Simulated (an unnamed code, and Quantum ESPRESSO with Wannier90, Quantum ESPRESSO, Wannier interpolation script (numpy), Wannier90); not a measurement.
# 1T MoSTe monolayer: Hall conductivities by two programs

The same cell of 1T MoSTe monolayer goes through two programs. Which numbers are robust?

Program: unnamed code, and Quantum ESPRESSO with Wannier90. Level of theory: PBE, plane waves, spinors with spin–orbit coupling; Wannier interpolation. Results are calculated unless marked as measured.

Report form: the programs' logs are mostly left out.

## (1) The starting structure

The cell holds 3 atoms: 1 Mo, 1 S and 1 Te. Cell: a = 3.780 Å, b = 3.780 Å, c = 16.150 Å, α = 90.0°, β = 90.0°, γ = 120.0°. own sheet built from covalent radii, 13 A of vacuum; start for a relaxation. Vacuum lies along c.

 

## (2) Coarse relaxation

The built sheet is only a guess, so atoms and in-plane cell are relaxed first, cheaply: no spin–orbit coupling and a coarse mesh. The height of the cell is held.

The input, input.yaml:

```yaml
crystal:
  lattice:
    - [3.77986, 0.0, 0.0]
    - [-1.88993, 3.273455, 0.0]
    - [0.0, 0.0, 16.15]
  atoms:
    - { symbol: Mo, position: [0.0, 0.0, 0.51145255] }
    - { symbol: S, position: [0.33333333, 0.66666667, 0.59170969] }
    - { symbol: Te, position: [0.66666667, 0.33333333, 0.39683777] }
kpoints:
  mp_grid: { grid: [5, 5, 1] }
scf:
  occupations: { method: fermi_dirac, width: 0.05 }
  max_iter: 100
hamiltonian:
  xc: pbe
relax:
  adjacent_minimum: "off"
  f_tol: 0.05
  max_steps: 40
  cell: { fix: [c, alpha, beta] }
```

Started as:

```
> dft run input.yaml --threads 4 --pin off --max-ram 10240MiB --backend cpu --events-out ev --progress --plain --runs-dir out
```

Wall time 4.5 s (4 threads of Arm Neoverse V2, shared host); peak memory 0.45 GiB.

The steps of the relaxation:

| step | energy less that of the first step (eV) | largest force component (eV/Å) | pressure (GPa) | volume (Å³) |
| --- | --- | --- | --- | --- |
| 1 | 0.0000 | 1.0549 | -4.08 | 199.83 |
| 2 | -0.4486 | 0.9110 | -0.30 | 180.36 |
| 3 | -0.7298 | 0.6982 | -0.26 | 162.32 |
| 4 | -0.6695 | 1.0667 | 0.22 | 145.30 |
| 5 | -0.7785 | 0.1449 | -0.21 | 156.94 |
| 6 | -0.7823 | 0.0226 | 0.03 | 154.70 |
| 7* | -0.7806 | 0.0234 | 0.03 | 154.70 |

Relaxation steps marked * repeat the geometry before them on a plane-wave basis chosen anew for their cell, so energy and pressure can jump there. Relaxation step 4 was tried and not accepted.

The run keeps the 6 symmetry operations that it works with, so distortions that break them were not tested.

| cell as run | before | after | change |
| --- | --- | --- | --- |
| a (Å) | 3.780 | 3.326 | -12.0 % |
| b (Å) | 3.780 | 3.326 | -12.0 % |

The atoms that moved most (Å, along periodic axes as changes of fractional coordinates times the final cell, across vacuum about the mean position):

| atom | dx | dy | dz | length |
| --- | --- | --- | --- | --- |
| Te3 | 0.000 | 0.000 | -0.162 | 0.162 |
| S2 | 0.000 | 0.000 | 0.161 | 0.161 |

Final coordinates:

```cif
data_structure
_symmetry_space_group_name_H-M 'P 1'
_symmetry_Int_Tables_number 1
_cell_length_a 3.3258
_cell_length_b 3.3258
_cell_length_c 16.1500
_cell_angle_alpha 90.000
_cell_angle_beta 90.000
_cell_angle_gamma 120.000
_cell_volume 154.70
loop_
_atom_site_label
_atom_site_type_symbol
_atom_site_fract_x
_atom_site_fract_y
_atom_site_fract_z
_atom_site_occupancy
Mo1 Mo 0.00000 0.00000 0.51152 1
S2 S 0.33333 0.66667 0.60165 1
Te3 Te 0.66667 0.33333 0.38683 1
```

## (3) Relaxation

A finer mesh and a tighter force limit finish the relaxation; a new start also renews the basis for the changed cell.

The input, input.yaml:

```yaml
crystal:
  lattice:
    - [3.3258304737, 0.0, 0.0]
    - [-1.6629152368, 2.8802536789, 0.0]
    - [0.0, 0.0, 16.15]
  atoms:
    - { symbol: Mo, position: [0.0, 0.0, 0.5115182882] }
    - { symbol: S, position: [0.3333333333, 0.6666666667, 0.601650096] }
    - { symbol: Te, position: [0.6666666667, 0.3333333333, 0.3868316258] }
kpoints:
  mp_grid: { grid: [8, 8, 1] }
scf:
  occupations: { method: fermi_dirac, width: 0.05 }
  max_iter: 100
hamiltonian:
  xc: pbe
relax:
  adjacent_minimum: "off"
  f_tol: 0.01
  max_steps: 60
  cell: { fix: [c, alpha, beta] }
```

Elapsed: 3 s, on 4 threads; peak memory 0.42 GiB.

Little changed from the start: no atom moved by 0.005 Å and no cell edge by 0.1 %.

## (4) The state with spin–orbit coupling, the unnamed code

A spin Hall current needs spin–orbit coupling here, so the states are spinors from the start. The run fixes the density and the energy scale for the windows of the Wannier step. A path through the zone is solved too, as a test for the model.

The input, input.yaml:

```yaml
crystal:
  lattice:
    - [3.3270488254, 0.0, 0.0]
    - [-1.6635244127, 2.8813088025, 0.0]
    - [0.0, 0.0, 16.15]
  atoms:
    - { symbol: Mo, position: [0.0, 0.0, 0.5114642016] }
    - { symbol: S, position: [0.3333333333, 0.6666666667, 0.6018593853] }
    - { symbol: Te, position: [0.6666666667, 0.3333333333, 0.3866764231] }
kpoints:
  mp_grid: { grid: [7, 7, 1] }
  band_path:
    path:
      - [0.0, 0.0, 0.0]
      - [0.5, 0.0, 0.0]
      - [0.3333333333, 0.3333333333, 0.0]
      - [0.0, 0.0, 0.0]
    npoints: 15
scf:
  occupations: { method: fermi_dirac, width: 0.05 }
  n_extra_bands: 12
  max_iter: 120
hamiltonian:
  xc: pbe
magnetization:
  noncollinear: true
  spin_orbit: true
output:
  write_bands: true
  eigenvalues: true
checkpoint:
  write: ck
```

Run time: 13 s. Hardware: 4 threads; peak memory 0.91 GiB; 51 s of CPU time.

Numbers from this step:

```yaml
fermi_energy: 2.339 eV
gap_the_smaller_of_mesh_and_path: 0.196 eV
```

The run, held to time reversal, converged; its Fermi energy lies at 2.34 eV on this program's zero.

## (5) Topological invariants

The run restarts from the converged density, follows the filled states over planes of the zone, and reads parities where the symmetry of the state allows it.

input.yaml, the sections that differ from step 4:

```yaml
kpoints:
  mp_grid: { grid: [7, 7, 1] }
checkpoint:
  read: ck
output:
  topological_invariants: true
# crystal, scf, hamiltonian, magnetization: as in step 4
```

Run time: 15 s. Hardware: 4 threads; peak memory 1 GiB; 58 s of CPU time.

Planes of the zone:

| normal | place | result |
| --- | --- | --- |
| b3 | centre | ν = 0 |

The Z₂ index is 0: no edge states are protected by time reversal.

## (6) Overlaps and projections

The dense sums are done on a tight-binding model made from this coarse mesh. The frozen window covers the Fermi energy, where the model has to be best; the outer window reaches high to give the trial orbitals states to project on.

Trial orbitals: Mo 5s, Mo 4d, S 3s, S 3p, Te 5s and Te 5p (28 spinor functions). The windows are counted from 2.37 eV, midway between the highest filled and the lowest empty state of the run before: outer to 10.9 eV above it, frozen to 3.1 eV.

Edit input.yaml of step 5 so:

```diff
@@ -23,2 +23,12 @@
 output:
-  topological_invariants: true
+  wannier:
+    kmesh: [5, 5, 1]
+    projections:
+      - { species: Mo, l: s, shell: 5 }
+      - { species: Mo, l: d, shell: 4 }
+      - { species: S, l: s, shell: 3 }
+      - { species: S, l: p, shell: 3 }
+      - { species: Te, l: s, shell: 5 }
+      - { species: Te, l: p, shell: 5 }
+    seedname: w
+    disentanglement: { window: [-11.92, 13.24], frozen_window: [-11.92, 5.47] }
```

The job ended after 11 s (4 threads; peak memory 0.89 GiB).

The run warns that some states missed the solver's threshold; the test on the path below shows whether that reached the model.

The run wrote the overlaps, projections and energies for the next step.

## (7) Interpolation on dense meshes

The spin Berry curvature peaks sharply where spin–orbit coupling splits states near the Fermi energy, so the sum is repeated on finer meshes, and a temperature smooths the occupation step.

A script picks the subspace from the projections, lowers the spread by a short descent, and takes spin and orbital operators from the orthonormalised projections. Pairs of states closer than 0.02 eV are damped in the spin and orbital sums (the key broadening serves the optics alone). Meshes are rounded to multiples of the Wannier mesh, and the results are averaged over the point group, which imposes its zeros and equalities. The tops of the windows are set anew from the energies on the Wannier mesh. The cell holds 16.1 Å along the normal, vacuum included. Logs give S/cm of that cell; tables and results give the sheet's conductance, and components with a current or field along the normal have no meaning.

The input, berry.in:

```
seed = w
model = projections
fermi_energy = 2.36804
temperature = 100
threads = 4
meshes = 55 55 1  120 120 1  180 180 1
reduce_mesh = true
outer_window = -11.92 13.16
frozen_window = -11.92 5.47
subspace_iterations = 15
spread_steps = 150
start = atomic
broadening = 0.2
plane = -0.5 -0.5 -0.0  1 0 0  0 1 0
plane_points = 61
bands_file = bands.tsv
path = 0 0 0  0.5 0 0  0.33333333 0.33333333 0  0 0 0
check_window = 1.6
```

Started as:

```
> python berry.py berry.in
```

Wall time 7.6 s (4 threads); peak memory 0.13 GiB.

The model follows the run's bands within 1.6 eV of the Fermi energy to 23 meV r.m.s. and 88 meV at worst, inside the 50 and 400 meV that were set as limits.

On the meshes from coarse to fine the spin Hall component z:xy at 100 K reads 0.024, 0.038 and 0.038 (hbar/e) e²/h. The value is small.

T = 100 K, mesh [180, 180, 1]. The spin Hall conductivity, z:xy by shift of the Fermi energy, zero at the neutral filling:

| shift of the Fermi energy (eV) | spin Hall conductivity, z:xy ((hbar/e) e²/h) |
| --- | --- |
| -1.50 | -0.315 |
| -1.40 | -0.454 |
| -1.30 | -0.646 |
| -1.20 | -1.14 |
| -1.10 | -2.24 |
| -1.00 | -1.27 |
| -0.90 | -0.357 |
| -0.80 | 0.119 |
| -0.65 | 0.29 |
| -0.55 | 0.498 |
| -0.45 | 0.524 |
| -0.35 | 0.559 |
| -0.25 | 0.559 |
| -0.15 | 0.304 |
| -0.05 | 0.04 |
| 0.00 | 0.038 |
| 0.05 | 0.033 |
| 0.15 | -0.071 |
| 0.25 | -0.335 |
| 0.35 | -0.398 |
| 0.45 | -0.42 |
| 0.55 | 0.306 |
| 0.65 | 0.568 |
| 0.80 | 0.783 |
| 0.90 | 1.38 |
| 1.00 | 2.95 |
| 1.10 | 0.733 |
| 1.20 | -0.037 |
| 1.30 | 0.349 |
| 1.40 | 0.039 |
| 1.50 | -0.003 |

## (8) The state with spin–orbit coupling, Quantum ESPRESSO

The second program starts from the same cell.

The input, scf.in:

```
&control
  calculation = 'scf', prefix = 'w', outdir = './tmp', pseudo_dir = './pseudo'
/
&system
  ibrav = 0, nat = 3, ntyp = 3
  ecutwfc = 82
  occupations = 'smearing', smearing = 'fd', degauss = 0.003675
  nbnd = 49
  noncolin = .true., lspinorb = .true.
/
&electrons
  conv_thr = 1e-09, mixing_beta = 0.4, mixing_mode = 'TF', electron_maxstep = 100
/
CELL_PARAMETERS angstrom
 3.32704883 -0.00000000 0.00000000
 -1.66352441 2.88130880 -0.00000000
 0.00000000 0.00000000 16.15000000
ATOMIC_SPECIES
 Mo 1.0 Mo.upf
 S 1.0 S.upf
 Te 1.0 Te.upf
ATOMIC_POSITIONS crystal
 Mo -0.00000000 -0.00000000 0.51146420
 S 0.33333333 0.66666667 0.60185939
 Te 0.66666667 0.33333333 0.38667642
K_POINTS automatic
 7 7 1 0 0 0
```

Started as:

```
> OMP_NUM_THREADS=1 mpirun -n 4 pw.x -nk 4 -in scf.in > scf.out
```

Read from the output:

* Fermi energy: 2.430 eV

The run, held to time reversal, converged; its Fermi energy lies at 2.43 eV on this program's zero.

## (9) States on the Wannier mesh

This interface needs every point of a uniform mesh, without symmetry, and many empty states for the outer window.

The input, nscf.in:

```
&control
  calculation = 'nscf', prefix = 'w', outdir = './tmp', pseudo_dir = './pseudo', verbosity = 'low'
/
&system
  ibrav = 0, nat = 3, ntyp = 3
  ecutwfc = 82
  occupations = 'smearing', smearing = 'fd', degauss = 0.003675
  nbnd = 112
  noncolin = .true., lspinorb = .true.
  nosym = .true., noinv = .true.
/
&electrons
  conv_thr = 1e-09, mixing_beta = 0.4, mixing_mode = 'TF', electron_maxstep = 100, diago_full_acc = .true.
/
CELL_PARAMETERS angstrom
 3.32704883 -0.00000000 0.00000000
 -1.66352441 2.88130880 -0.00000000
 0.00000000 0.00000000 16.15000000
ATOMIC_SPECIES
 Mo 1.0 Mo.upf
 S 1.0 S.upf
 Te 1.0 Te.upf
ATOMIC_POSITIONS crystal
 Mo -0.00000000 -0.00000000 0.51146420
 S 0.33333333 0.66666667 0.60185939
 Te 0.66666667 0.33333333 0.38667642
K_POINTS crystal
25
 0.0000000000 0.0000000000 0.0000000000 0.04000000
 0.0000000000 0.2000000000 0.0000000000 0.04000000
 0.0000000000 0.4000000000 0.0000000000 0.04000000
 ... (the rest of the uniform mesh)
```

Started as:

```
> OMP_NUM_THREADS=1 mpirun -n 4 pw.x -nk 4 -in nscf.in > nscf.out
```

## (10) The interface to Wannier90

Overlaps between neighbouring points give spreads and the position operator; the spin matrices serve the spin current.

The input, pw2wan.in:

```
&inputpp
  outdir = './tmp', prefix = 'w', seedname = 'w'
  write_mmn = .true., write_amn = .true., write_spn = .true., spn_formatted = .true.
/
```

Started as:

```
> OMP_NUM_THREADS=1 mpirun -n 4 pw2wannier90.x -in pw2wan.in > pw2wannier90.out
```

## (11) Subspace and localisation

Wannier90 first disentangles the subspace, then fixes the gauge.

The input, w.win:

```
num_wann = 28
num_bands = 94
exclude_bands = 1-18
dis_win_max = 23.06
dis_froz_max = 5.62
dis_num_iter = 200
dis_conv_tol = 1e-7
dis_mix_ratio = 0.8
num_iter = 200
conv_tol = 1e-6
conv_window = 4
num_print_cycles = 50
guiding_centres = true
spinors = true
spn_formatted = true
write_u_matrices = true
begin projections
f=-0.000000,-0.000000,0.511464:s;d
f=0.333333,0.666667,0.601859:s;p
f=0.666667,0.333333,0.386676:s;p
end projections
begin unit_cell_cart
ang
 3.32704883 -0.00000000 0.00000000
 -1.66352441 2.88130880 -0.00000000
 0.00000000 0.00000000 16.15000000
end unit_cell_cart
begin atoms_frac
Mo -0.00000000 -0.00000000 0.51146420
S 0.33333333 0.66666667 0.60185939
Te 0.66666667 0.33333333 0.38667642
end atoms_frac
mp_grid = 5 5 1
begin kpoints
 0.0000000000 0.0000000000 0.0000000000
 0.0000000000 0.2000000000 0.0000000000
 0.0000000000 0.4000000000 0.0000000000
 ... (the rest of the uniform mesh)
end kpoints
```

Started as:

```
> OMP_NUM_THREADS=1 mpirun -n 4 wannier90.x w > wannier90.out
```

Wannier90's subspace iteration was stopped at its cap, which is common practice; the check of the interpolation is the first test of the model.

Read from the output:

| Property | Result |
| --- | --- |
| gauge-invariant spread | 34.52 Å² |
| diagonal spread | 0.08070 Å² |
| off-diagonal spread | 6.053 Å² |
| total spread | 40.65 Å² |

Interpolated by postw90 (geninterp) along a path through the zone, the model misses the run's bands near the Fermi energy by 16 meV r.m.s. (64 meV at most).

## (12) Berry-phase sums

The same sums are made on Wannier90's model.

A script takes Wannier90's subspace and gauge as they are, with no iterations of its own, and reads the exact spin matrices. Pairs of states closer than 0.02 eV are damped in the spin and orbital sums (the key broadening serves the optics alone). Meshes are rounded to multiples of the Wannier mesh, and the results are averaged over the point group, which imposes its zeros and equalities. The cell holds 16.1 Å along the normal, vacuum included. Logs give S/cm of that cell; tables and results give the sheet's conductance, and components with a current or field along the normal have no meaning.

The input, berry.in:

```
seed = w
model = wannier90
reduce_mesh = true
fermi_energy = 2.44566
temperature = 100
threads = 4
meshes = 55 55 1  120 120 1  180 180 1
outer_window = -11.89 23.06
frozen_window = -11.89 5.62
broadening = 0.1
plane = -0.5 -0.5 -0.0  1 0 0  0 1 0
plane_points = 61
```

Started as:

```
> python berry.py berry.in
```

The job ended after 5.3 s (4 threads; peak memory 0.19 GiB).

The model follows the run's bands within 1.68 eV of the Fermi energy to 16 meV r.m.s. and 64 meV at worst, inside the 50 and 400 meV that were set as limits.

On the meshes from coarse to fine the spin Hall component z:xy at 100 K reads 0.015, 0.000 and 0.000 (hbar/e) e²/h. The value is small.

## (13) The two chains compared

Potentials: PAW in the unnamed code, norm-conserving in Quantum ESPRESSO. Cutoffs 420 and 1115.7 eV, self-consistent meshes 7×7×1 and 7×7×1, smearing 0.05 and 0.05 eV.

| quantity | unnamed code | Quantum ESPRESSO |
| --- | --- | --- |
| spin Hall conductivity ((hbar/e) e²/h) | 0.038 | 0 |
| miss along the path near the Fermi energy, r.m.s. (eV) | 0.02295 | 0.0155 |

The runs together. Table of spin Hall conductivity by shift of the Fermi energy, zero at the neutral filling; values in (hbar/e) e²/h:

| shift of the Fermi energy (eV) | unnamed code | Quantum ESPRESSO |
| --- | --- | --- |
| -1.50 | -0.315 | -0.08 |
| -1.40 | -0.454 | -0.231 |
| -1.30 | -0.646 | -0.384 |
| -1.20 | -1.14 | -0.89 |
| -1.10 | -2.24 | -2.45 |
| -1.00 | -1.27 | -1.62 |
| -0.90 | -0.357 | -0.195 |
| -0.80 | 0.119 | 0.063 |
| -0.65 | 0.29 | 0.163 |
| -0.55 | 0.498 | 0.535 |
| -0.45 | 0.524 | 0.516 |
| -0.35 | 0.559 | 0.547 |
| -0.25 | 0.559 | 0.597 |
| -0.15 | 0.304 | 0.385 |
| -0.05 | 0.04 | 0.004 |
| 0.00 | 0.038 | 0 |
| 0.05 | 0.033 | -0.003 |
| 0.15 | -0.071 | -0.09 |
| 0.25 | -0.335 | -0.586 |
| 0.35 | -0.398 | -0.583 |
| 0.45 | -0.42 | -0.403 |
| 0.55 | 0.306 | 0.23 |
| 0.65 | 0.568 | 0.543 |
| 0.80 | 0.783 | 0.618 |
| 0.90 | 1.38 | 1.34 |
| 1.00 | 2.95 | 2.73 |
| 1.10 | 0.733 | 1.58 |
| 1.20 | -0.037 | -0.296 |
| 1.30 | 0.349 | 0.332 |
| 1.40 | 0.039 | 0.127 |
| 1.50 | -0.003 | -0.005 |

## (14) Results

```
spin Hall conductivity, unnamed           : 0.038 (hbar/e) e²/h
spin Hall conductivity, Quantum ESPRESSO  : 0 (hbar/e) e²/h
direct gap between filled and empty bands : open
Z₂ index of the sheet                     : 0
```

At the Fermi energy the spin Hall values are small in both programs, 0.038 and 0. The Z₂ index is 0: no edge states are protected by time reversal. The zeros of the two scans lie at different places in the gap, so features outside it appear shifted against each other. Both models are summed by one script on like meshes, so this tests the states and the Wannier functions, not the sum. The spin operators differ too: projected for the unnamed code, exact for Quantum ESPRESSO. Only the intrinsic part is computed; wherever there are carriers, scattering adds side-jump and skew parts of either sign.

[Logs and program files are shortened in this print: banners, set-up blocks, solver, clock and traceback lines can be left out without a mark of their own.]

[Logs are printed without paths, hosts, clocks, repeated set-up lines and the standing remarks that a program may print on its own settings, such as how far it seeks lower states.]

[Hosts, paths, dates, database ids (printed as entryN), source tags and the programs' standing remarks are cut or masked in the printed files.]

[Where a cell is said to come from a database of computed structures, the database is the Materials Project.]

[Lattice constants of own cells that a recipe calls measured were typed without a cited source.]

[This study's Quantum ESPRESSO runs used version 7.5.]
